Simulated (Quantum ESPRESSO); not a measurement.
# Gap and tunnelling decay at a withheld lattice constant: Be2C, antifluorite type

**Set-up.** Quantum ESPRESSO 7.5 (pw.x, pwcond.x with ikind = 0), PBE, GBRV ultrasoft, cubic crystals. κ is the slowest decay along [001] at mid-gap among three points across the current.

```
a (Å)  gap on the mesh (eV)  κ (1/Å)
4.070                 1.248    0.179
4.330                 1.173    0.181
4.460                 1.131    0.179
4.590                 1.088    0.176
```

**Question.** What are gap and κ at a = 4.200 Å?

**Fit.** A line through the rows at 4.070 and 4.330 Å gives a gap of 1.248 + 0.500 × (1.173 − 1.248) = 1.21 eV and κ = 0.180 1/Å. The two-band model κ = 0.5123 √(m* E_g/4) needs m* = 0.391 at 4.070 Å; with that mass and the new gap, κ = 0.176 1/Å.

**The withheld run.** The gap is 1.212 eV and κ = 0.180 1/Å. The line misses the gap by −0.001 eV and κ by +0.0 %; the two-band estimate misses κ by −2.1 %.

**Limits.** The structure type is imposed. Local and semilocal gaps and decay constants are too small; no spin-orbit coupling. For an indirect gap m* is a fitting number alone.

Wall times in the study that this comes from, which may hold more runs than are used here (PBE, Be2C, 6 atoms), all on 2 MPI ranks of Intel Xeon 6975P-C (Granite Rapids), shared host:

| program | run | k-mesh | cutoff | runs | wall time |
| --- | --- | --- | --- | --- | --- |
| Quantum ESPRESSO's pw.x | SCF | 8×8×6 | 40 Ry | 5 | 5.1 to 7.3 s each |
| Quantum ESPRESSO's pwcond.x | complex bands | – | – | 5 | 19 to 25 s each |

Each time is that of one step. Some steps read the files of earlier runs, which need not all be listed here.

[Logs are printed without paths, hosts, clocks, repeated set-up lines and the standing remarks that a program may print on its own settings, such as how far it seeks lower states.]
